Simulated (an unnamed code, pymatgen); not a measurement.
## What cell gives these lines?

A single-phase powder gives the lines below with neutrons of λ = 1.622 Å. It contains Sr, Ni and S.

Simulated with pymatgen: kinematic powder neutron diffraction, constant wavelength, bound coherent scattering lengths of natural elements, Lorentz factor 1/(sin² θ cos θ), nuclear scattering alone; no thermal factor. Listed are lines of intensity 0.5 or more between 0° and 80°.

2θ in degrees (relative intensity): 20.283 (18), 28.838 (100), 35.514 (6.0), 41.239 (83), 46.373 (15), 51.100 (72), 59.739 (89), 63.773 (11), 67.671 (47), 71.463 (5.7), 75.172 (43), 78.819 (6.9)

Find the lattice, the cell and the symmetry.

Take 1/d² = (2 sin θ/λ)² for each line. The values are whole multiples N of one number, 0.047138 Å⁻², so the metric is cubic with N = h² + k² + l².

```
2θ (°)  1/d² (Å⁻²)   N       hkl  a = d√N (Å)
20.283     0.04714   1       100       4.6059
28.838     0.09427   2       110       4.6059
35.514     0.14142   3       111       4.6058
41.239     0.18856   4       200       4.6059
46.373     0.23569   5       210       4.6059
51.100     0.28282   6       211       4.6059
59.739     0.37711   8       220       4.6059
63.773     0.42425   9  221, 300       4.6059
67.671     0.47138  10       310       4.6059
71.463     0.51852  11       311       4.6059
75.172     0.56565  12       222       4.6059
78.819     0.61279  13       320       4.6059
```

Cell: a = 4.6059 Å; volume 97.7 Å³.

In the true structure no condition holds for general hkl: the lattice is primitive. The space group sets no further condition on zones or rows. Absences alone leave P23, Pm-3, P432, P-43m and Pm-3m; intensities must choose among them.

The lines alone don't give the cell's content. In the model, 1 formula unit of SrNiS3 fills the cell, 19.5 Å³ a site, density 4.12 g/cm³.

The structure behind the pattern is SrNiS₃ in Pm-3m (no. 221):

| site | atom | x | y | z |
| --- | --- | --- | --- | --- |
| 1a | Sr | 0 | 0 | 0 |
| 1b | Ni | 1/2 | 1/2 | 1/2 |
| 3c | S | 1/2 | 0 | 1/2 |

The structure is made up (other elements in a known structure type) and was relaxed with DFT (PBE) in that symmetry; it need not be stable.

What the underlying runs cost (SrNiS3), all on 4 threads of Arm Neoverse V1, shared host:

| program | run | level | atoms | k-mesh | cutoff | wall time |
| --- | --- | --- | --- | --- | --- | --- |
| pymatgen | neutron powder pattern | – | – | – | – | 1.4 s |
| unnamed code | cell relaxation | PBE, spin-polarised | 5 | 6×6×6 | 420 eV | 6.7 s |

[Logs are printed without paths, hosts, clocks, repeated set-up lines and the standing remarks that a program may print on its own settings, such as how far it seeks lower states.]

[A formula made up here can match a known compound.]
